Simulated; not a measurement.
# Te on Ta(110), shortbridge start, 2x2 cell: work function, bands and core levels, part 5 of 6

What would XPS and UPS show for Te on Ta(110), shortbridge start, 2x2 cell?

DFT, PBE, plane-wave PAW, default files, scalar-relativistic.

So far, work function, upper face (eV): step 2 (the clean face) 4.79; step 3 (relaxation) 4.66; step 4 (layer-resolved bands, DOS and potential) 4.66.

### Step 6. Core holes

This step: DFT, PBE, plane-wave PAW, default files, scalar-relativistic.

XPS shifts tell sites apart. Each chosen atom gets a core hole in a self-consistent pass of its own.

The input, input.yaml:

```yaml
crystal:
  lattice:
    - [6.62, 0.0, 0.0]
    - [3.31, 4.6810468915, 0.0]
    - [0.0, 0.0, 24.0715703372]
  atoms:
    - { symbol: Te_h, position: [0.2500194564, -0.0001352662, 0.689508242] }
    - { symbol: Ta, position: [-0.0248517772, 0.0014426157, 0.6015029727] }
    - { symbol: Ta, position: [0.5244278713, -0.0008539026, 0.6014850523] }
    - { symbol: Ta_h, position: [0.0083540196, 0.4878575956, 0.5998966138] }
    - { symbol: Ta_h, position: [0.4915695152, 0.5122307947, 0.5998691507] }
    - { symbol: Ta, position: [0.7500306226, 0.5000279872, 0.5058123534] }
    - { symbol: Ta, position: [0.2499312199, 0.5000076759, 0.5054688534] }
    - { symbol: Ta, position: [0.7499185596, 0.0001040307, 0.5035208997] }
    - { symbol: Ta, position: [0.2499324421, 9.09473e-05, 0.5077674262] }
    - { symbol: Ta_h, position: [0.0, 0.0, 0.408802721] }
    - { symbol: Ta, position: [0.5, 0.0, 0.408802721] }
    - { symbol: Ta, position: [0.0, 0.5, 0.408802721] }
    - { symbol: Ta, position: [0.5, 0.5, 0.408802721] }
    - { symbol: Ta, position: [0.75, 0.5, 0.311570865] }
    - { symbol: Ta, position: [0.25, 0.5, 0.311570865] }
    - { symbol: Ta, position: [0.75, 0.0, 0.311570865] }
    - { symbol: Ta, position: [0.25, 0.0, 0.311570865] }
kpoints:
  mp_grid: { grid: [8, 8, 1] }
scf:
  occupations: { method: fermi_dirac, width: 0.05 }
  n_extra_bands: 14
hamiltonian:
  xc: pbe
  pseudopotentials: { kind: paw }
output:
  forces: true
  write_potential: true
  volumetric_format: []
  core_levels:
    shells: { Te_h: "3d", Ta_h: "4f" }
    counted_from: fermi_level
    add_spin: false
efield:
  axis: 3
  dipole_correction: true
```

On the command line:

```console
> dft run input.yaml --threads 8 --pin off --max-ram 20480MiB --backend cpu --events-out ev --progress --plain --runs-dir out
```

Numbers of over 12 decimals in the logs are rounded to 6 here.

What it wrote:

```text
[...]
Crystal: 17 atoms, lattice volume = 745.943 Å³
Basis set: ecut = 420 eV, 14641 PW (Γ), exchange–correlation on 90×80×324 points (8 copies of the dense FFT grid, shifted against one another)
Bands: 126, of which v1, the nominal top of the filled ones, is band 112 counted from 1 (111 counted from 0)
Symmetry: 1 space group operations
[...]
k-points: 34 of 64 (time reversal used)
[...]
SCF iter   1: F=—  HF=-165889.714036 eV  |F-HF|=—  |Δ(HF+E_count)|=         —  Δρ=5.13e-3  dr2=4.39e0  ethr=1.77e-3  p=0.066 e·Å  D=1.61e-2 V/Å  ΔV_dip=-0.39 eV  dr2_dipole=8.70e-1  V_vac-E_F(+/−)=4.66/5.05 eV  ⟨swp⟩=10.2  Hψ=20765  notcnv=0  defer=5
[...]
SCF iter   8: F=-165889.607367 eV  HF=-165889.607367 eV  |F-HF|=1.98e-9  |Δ(HF+E_count)|=   2.05e-7  Δρ=1.62e-6  dr2=5.30e-8  ethr=4.46e-11  p=0.030 e·Å  D=7.36e-3 V/Å  ΔV_dip=-0.18 eV  dr2_dipole=1.53e-8  V_vac-E_F(+/−)=4.66/4.84 eV  ⟨swp⟩=20.9  Hψ=38642  notcnv=0
SCF 1 converged in 8 iterations: F = -165889.607367 eV  dr2 = 5.30e-8
[...]
── core hole 1/4: 3d of Te_h 0 ──
── 3d of Te_h 0: 572.119 eV over the cell without the hole, in 11 iterations ──
── core hole 2/4: 4f of Ta_h 3 ──
── 4f of Ta_h 3: 23.011 eV over the cell without the hole, in 11 iterations ──
── core hole 3/4: 4f of Ta_h 4 ──
── 4f of Ta_h 4: 23.010 eV over the cell without the hole, in 11 iterations ──
── core hole 4/4: 4f of Ta_h 9 ──
── 4f of Ta_h 9: 22.707 eV over the cell without the hole, in 11 iterations ──
SCF converged after 8 iterations
Free energy (F): -165889.607367 eV
[...]
Internal energy: -165889.425781 eV  (E = F + TS)
E sigma→0 (E₀):  -165889.516574 eV
Entropy (-TS):   -0.181586 eV (-10.682 meV/atom)
Fermi energy:    5.041720 eV
Dipole field:    D = 0.007446 V/Å  (p = 0.030694 e·Å, saw-weighted, corrected)
Work function:   Φ+ = 4.6637 eV   Φ− = 4.8429 eV
[...]
--- Forces (eV/Å), atoms counted from 1 ---
  atom   1  Te_h     0.00064294     0.00014231     0.00902077
  atom   2  Ta      -0.00653832    -0.01121153     0.00501446
  atom   3  Ta       0.00989874    -0.00220961     0.00866522
  atom   4  Ta_h    -0.00925469     0.01169651     0.00367101
  atom   5  Ta_h     0.00604566    -0.00417515     0.00806631
  atom   6  Ta      -0.00285723     0.00281802     0.02544250
  atom   7  Ta       0.00165780     0.00465290     0.02731993
  atom   8  Ta       0.00173809    -0.00040529     0.05087679
  atom   9  Ta      -0.00015505    -0.00322357    -0.01468777
  atom  10  Ta_h     0.05155548     0.00548385    -0.47832649
  atom  11  Ta      -0.05236404    -0.00489100    -0.47859689
  atom  12  Ta      -0.00001919     0.01472997    -0.42110412
  atom  13  Ta      -0.00057446    -0.01329761    -0.42142457
  atom  14  Ta      -0.00006318     0.00008077     0.41103669
  atom  15  Ta       0.00019470     0.00020563     0.42458188
  atom  16  Ta      -0.00003788     0.00004169     0.38078134
  atom  17  Ta       0.00013007    -0.00043801     0.45969847
  max |Σ_I F_I| component: 3.55e-5 eV/Å
--- Band table (eV; the first three rows and the last of 34) ---
  k-point 0: bands = [... 108 lower, 5.0442, 5.3059, 5.4095, 5.4750, 5.5796, 5.6266, 6.1319, 6.1501, ... 10 higher]
  k-point 1: bands = [... 108 lower, 5.0286, 5.2398, 5.4120, 5.4278, 5.6018, 5.6311, 5.8659, 5.9460, ... 10 higher]
  k-point 2: bands = [... 108 lower, 4.9413, 5.2364, 5.2513, 5.3016, 5.3649, 5.5349, 5.5883, 5.5981, ... 10 higher]
  k-point 33: bands = [... 108 lower, 4.6147, 4.6405, 4.7043, 4.7337, 4.7465, 4.9899, 5.0036, 5.1723, ... 10 higher]
--- Core levels from the Fermi level (as output.core_levels.counted_from types it; a hole's nearest image at 5.7 Å) ---
  the holes have no spin, as output.core_levels.add_spin types it
  atom         alike  shell      binding/eV   shift/eV difference/eV images/eV   SCF
  Te_h 0           1     3d         572.119     +0.000       572.119         –    11
  Ta_h 3           1     4f          23.011     +0.000        23.011         –    11
  Ta_h 4           1     4f          23.010     -0.002        23.010         –    11
  Ta_h 9           1     4f          22.707     -0.305        22.707         –    11
  the dataset of Te_h with a 3d hole: scattering error 0.004 eV; free atom: scalar-relativistic, large and small components
  the two lines of Te_h's 3d: 3d3/2 +6.212 eV and 3d5/2 -4.142 eV off its levels, 2 : 3 in strength
  the dataset of Ta_h with a 4f hole: scattering error 0.245 eV; outside its bounds: its channels together can move a line by 0.249 eV; free atom: scalar-relativistic, large and small components
  the two lines of Ta_h's 4f: 4f5/2 +1.080 eV and 4f7/2 -0.810 eV off its levels, 3 : 4 in strength
```

The job ended after 7.4 min (8 threads of Arm Neoverse V1, shared host; peak memory 5 GiB; 58 min of CPU time).

Levels are total-energy differences with one electron taken from the core. The electron goes to the Fermi level, so the difference is a binding energy from E_F. The hole's nearest image is 5.7 Å away, and the holes carry no spin, so absolute levels are rough.

```tsv
atom	region	shell	level (eV)	shift (eV)	potential at nucleus, shift (V)	j lines (eV)	doubts
Te1	adsorbate	3d	572.12	-	+0.00	578.33 / 567.98	-
Ta4	layer 1	4f	23.01	+0.30	+0.57	24.09 / 22.20	dataset error 0.25 eV
Ta5	layer 1	4f	23.01	+0.30	+0.56	24.09 / 22.20	dataset error 0.25 eV
Ta10	layer 3	4f	22.71	+0.00	+0.00	23.79 / 21.90	dataset error 0.25 eV
```

Levels of p, d and f shells are means over their two j lines, weighted by degeneracy; the splitting comes from the atom's own solve. Shifts count from the last listed atom of each element. A higher potential at the nucleus binds core electrons more tightly, so that column is a rough initial-state shift.

The Ta 4f lines of the listed atoms alone (other atoms of the cell aren't counted), as Gaussians 0.3 eV wide, no depth weighting. Table of intensity by Ta 4f level; read off at these points:

Ta 4f level (eV), intensity (%) and a bar:
```
    21.20          0 
    21.40          0 
    21.60          3 #
    21.80         37 ###########
    22.00         63 ###################
    22.20        100 ##############################
    22.40         29 #########
    22.60          1 
    22.80          0 
    23.00          0 
    23.20          0 
    23.40          0 
    23.60         13 ####
    23.80         42 ############
    24.00         66 ####################
    24.07         75 #######################
    24.20         51 ###############
    24.40          4 #
    24.60          0 
    24.80          0
```

### Step 7. Density and potential on the grid

The density, the localisation function and the potential are written on the grid, to look at the bonding.

Edit input.yaml of step 6 so:

```diff
@@ -6,7 +6,7 @@
   atoms:
-    - { symbol: Te_h, position: [0.2500194564, -0.0001352662, 0.689508242] }
+    - { symbol: Te, position: [0.2500194564, -0.0001352662, 0.689508242] }
     - { symbol: Ta, position: [-0.0248517772, 0.0014426157, 0.6015029727] }
     - { symbol: Ta, position: [0.5244278713, -0.0008539026, 0.6014850523] }
-    - { symbol: Ta_h, position: [0.0083540196, 0.4878575956, 0.5998966138] }
-    - { symbol: Ta_h, position: [0.4915695152, 0.5122307947, 0.5998691507] }
+    - { symbol: Ta, position: [0.0083540196, 0.4878575956, 0.5998966138] }
+    - { symbol: Ta, position: [0.4915695152, 0.5122307947, 0.5998691507] }
     - { symbol: Ta, position: [0.7500306226, 0.5000279872, 0.5058123534] }
@@ -15,3 +15,3 @@
     - { symbol: Ta, position: [0.2499324421, 9.09473e-05, 0.5077674262] }
-    - { symbol: Ta_h, position: [0.0, 0.0, 0.408802721] }
+    - { symbol: Ta, position: [0.0, 0.0, 0.408802721] }
     - { symbol: Ta, position: [0.5, 0.0, 0.408802721] }
@@ -33,8 +33,6 @@
   forces: true
+  write_density: true
   write_potential: true
-  volumetric_format: []
-  core_levels:
-    shells: { Te_h: "3d", Ta_h: "4f" }
-    counted_from: fermi_level
-    add_spin: false
+  elf: true
+  volumetric_format: npy
 efield:
```

What it wrote:

```text
[...]
Crystal: 17 atoms, lattice volume = 745.943 Å³
Basis set: ecut = 420 eV, 14641 PW (Γ), exchange–correlation on 90×80×324 points (8 copies of the dense FFT grid, shifted against one another)
Bands: 126, of which v1, the nominal top of the filled ones, is band 112 counted from 1 (111 counted from 0)
Symmetry: 1 space group operations
[...]
k-points: 34 of 64 (time reversal used)
[...]
SCF iter   1: F=—  HF=-165889.714036 eV  |F-HF|=—  |Δ(HF+E_count)|=         —  Δρ=5.13e-3  dr2=4.39e0  ethr=1.77e-3  p=0.066 e·Å  D=1.61e-2 V/Å  ΔV_dip=-0.39 eV  dr2_dipole=8.70e-1  V_vac-E_F(+/−)=4.66/5.05 eV  ⟨swp⟩=10.2  Hψ=20765  notcnv=0  defer=5
[...]
SCF iter   8: F=-165889.607367 eV  HF=-165889.607367 eV  |F-HF|=1.98e-9  |Δ(HF+E_count)|=   2.05e-7  Δρ=1.62e-6  dr2=5.30e-8  ethr=4.46e-11  p=0.030 e·Å  D=7.36e-3 V/Å  ΔV_dip=-0.18 eV  dr2_dipole=1.53e-8  V_vac-E_F(+/−)=4.66/4.84 eV  ⟨swp⟩=20.9  Hψ=38642  notcnv=0
SCF 1 converged in 8 iterations: F = -165889.607367 eV  dr2 = 5.30e-8
[...]
SCF converged after 8 iterations
Free energy (F): -165889.607367 eV
[...]
Internal energy: -165889.425781 eV  (E = F + TS)
E sigma→0 (E₀):  -165889.516574 eV
Entropy (-TS):   -0.181586 eV (-10.682 meV/atom)
Fermi energy:    5.041720 eV
Dipole field:    D = 0.007446 V/Å  (p = 0.030694 e·Å, saw-weighted, corrected)
Work function:   Φ+ = 4.6637 eV   Φ− = 4.8429 eV
[...]
--- Forces (eV/Å), atoms counted from 1 ---
  atom   1  Te     0.00064294     0.00014231     0.00902077
  atom   2  Ta    -0.00653832    -0.01121153     0.00501446
  atom   3  Ta     0.00989874    -0.00220961     0.00866522
  atom   4  Ta    -0.00925469     0.01169651     0.00367101
  atom   5  Ta     0.00604566    -0.00417515     0.00806631
  atom   6  Ta    -0.00285723     0.00281802     0.02544250
  atom   7  Ta     0.00165780     0.00465290     0.02731993
  atom   8  Ta     0.00173809    -0.00040529     0.05087679
  atom   9  Ta    -0.00015505    -0.00322357    -0.01468777
  atom  10  Ta     0.05155548     0.00548385    -0.47832649
  atom  11  Ta    -0.05236404    -0.00489100    -0.47859689
  atom  12  Ta    -0.00001919     0.01472997    -0.42110412
  atom  13  Ta    -0.00057446    -0.01329761    -0.42142457
  atom  14  Ta    -0.00006318     0.00008077     0.41103669
  atom  15  Ta     0.00019470     0.00020563     0.42458188
  atom  16  Ta    -0.00003788     0.00004169     0.38078134
  atom  17  Ta     0.00013007    -0.00043801     0.45969847
  max |Σ_I F_I| component: 3.55e-5 eV/Å
--- Band table (eV; the first three rows and the last of 34) ---
  k-point 0: bands = [... 108 lower, 5.0442, 5.3059, 5.4095, 5.4750, 5.5796, 5.6266, 6.1319, 6.1501, ... 10 higher]
  k-point 1: bands = [... 108 lower, 5.0286, 5.2398, 5.4120, 5.4278, 5.6018, 5.6311, 5.8659, 5.9460, ... 10 higher]
  k-point 2: bands = [... 108 lower, 4.9413, 5.2364, 5.2513, 5.3016, 5.3649, 5.5349, 5.5883, 5.5981, ... 10 higher]
  k-point 33: bands = [... 108 lower, 4.6147, 4.6405, 4.7043, 4.7337, 4.7465, 4.9899, 5.0036, 5.1723, ... 10 higher]
```

Wall time 84 s (8 threads); peak memory 4.8 GiB; 11 min of CPU time.

Electrostatic potential energy in the ca plane at fractional y = 0.000, with atoms of Te and Ta within 0.2 Å of it. With pseudopotentials it is smooth inside the atoms' cores, unlike the true potential.

Ten even steps from '0' (-69 eV) to '9' (10 eV), each cell a mean:
```
99997400378999998510047999999999999999999999
77888644688877888742358999999999999999999999
34689877888644578876689999999999999999999999
01579999997410268988899999999999999999999999
00479999997400268999999999999999999999999999
13589988898522478887789999999999999999999999
66788766788766788754568999999999999999999999
88997522478988898620147999999999999999999999
99987300268999998510047999999999999999999999
99997400378999998631258999999999999999999999
77888644689877788865678877789999999999999999
34689877888753578988888778778999999999999999
01579999998510158999998799978999999999999999
00479999998510048999998799978999999999999999
13589988998631368999998799978999999999999999
66788766788866688887788877789999999999999999
88997522478988898753468988899999999999999999
99987300268999998620147999999999999999999999
```
Columns run along c (16.0 Å, from fractional 0.31 to 0.98 of the cell; values clipped at the 3rd and 97th percentile), rows up along a (6.6 Å). Atoms in or near the plane, at fractional coordinates: Te at (0.69, 0.25), Ta at (0.60, 0.98), Ta at (0.60, 0.52), Ta at (0.50, 0.75), Ta at (0.51, 0.25), Ta at (0.41, 0.00), Ta at (0.41, 0.50).

Valence density in the ca plane at fractional y = 0.000, with atoms of Te and Ta within 0.2 Å of it. It is the smooth field of the valence electrons, not physical close to the nuclei.

Ten steps, logarithmic in the rise over the least value, from '0' (0 e/Å³) to '9' (15 e/Å³), each cell a mean:
```
22224677642222222577763100000000000000000000
33223466532233322467652100000000000000000000
66422233222466532244431000000000000000000000
77532222223677652222211000000000000000000000
77632211223677752222211000000000000000000000
76532222223567642233321000000000000000000000
54322355322345422356542000000000000000000000
22223577632222222467763100000000000000000000
11224677642211222576763110000000000000000000
22224677642222222467653221110000000000000000
33223466532233322245432233321000000000000000
66422233222356542222222356532100000000000000
77532222222577753211123589852100000000000000
77632211122577753211123589853100000000000000
76532222222467652221123478742100000000000000
54322355322345432233322344421000000000000000
22223577632222222356642222211000000000000000
11224677642211222577763111100000000000000000
```
Columns run along c (16.0 Å, from fractional 0.31 to 0.98 of the cell), rows up along a (6.6 Å). Atoms in or near the plane, at fractional coordinates: Te at (0.69, 0.25), Ta at (0.60, 0.98), Ta at (0.60, 0.52), Ta at (0.50, 0.75), Ta at (0.51, 0.25), Ta at (0.41, 0.00), Ta at (0.41, 0.50).

ELF in the ca plane at fractional y = 0.000, with atoms of Te and Ta within 0.2 Å of it. It is the smooth field of the valence electrons, not physical close to the nuclei.

Ten even steps from '0' (0.00) to '9' (0.81), each cell a mean:
```
34534855843433453671583123332110000000000000
32333577633222233487872111100000000000000000
77434322233577633334432221000000000000000000
46735533443864853542334432000000000000000000
15735644543842763653345542000000000000000000
78634322333687843332323321000000000000000000
54333355333355433367752111000000000000000000
22433777743322343584783112211000000000000000
45534822853554563671483245554310000000000000
34534855843533453487873588887642100000000000
32333577633322233346534776789863100000000000
77434322233477743432136643579985210000000000
46735533442674773453356410158986310000000000
15735644542761673454355300058986310000000000
78634322333587863442246521369985210000000000
54333355333345433333225765689974200000000000
22333777733422244378753787898753100000000000
45534822853554563583683367776431000000000000
```
Columns run along c (16.0 Å, from fractional 0.31 to 0.98 of the cell), rows up along a (6.6 Å). Atoms in or near the plane, at fractional coordinates: Te at (0.69, 0.25), Ta at (0.60, 0.98), Ta at (0.60, 0.52), Ta at (0.50, 0.75), Ta at (0.51, 0.25), Ta at (0.41, 0.00), Ta at (0.41, 0.50).

[end of part 5 of 6]

[Logs are printed without paths, hosts, clocks, repeated set-up lines and the standing remarks that a program may print on its own settings, such as how far it seeks lower states.]

[Hosts, paths, dates, database ids (printed as entryN), source tags and the programs' standing remarks are cut or masked in the printed files.]

[Maps of the electrostatic potential energy from the program leave out the sawtooth potential of an applied field or a dipole correction, so their vacuum need not be flat; work functions include it.]
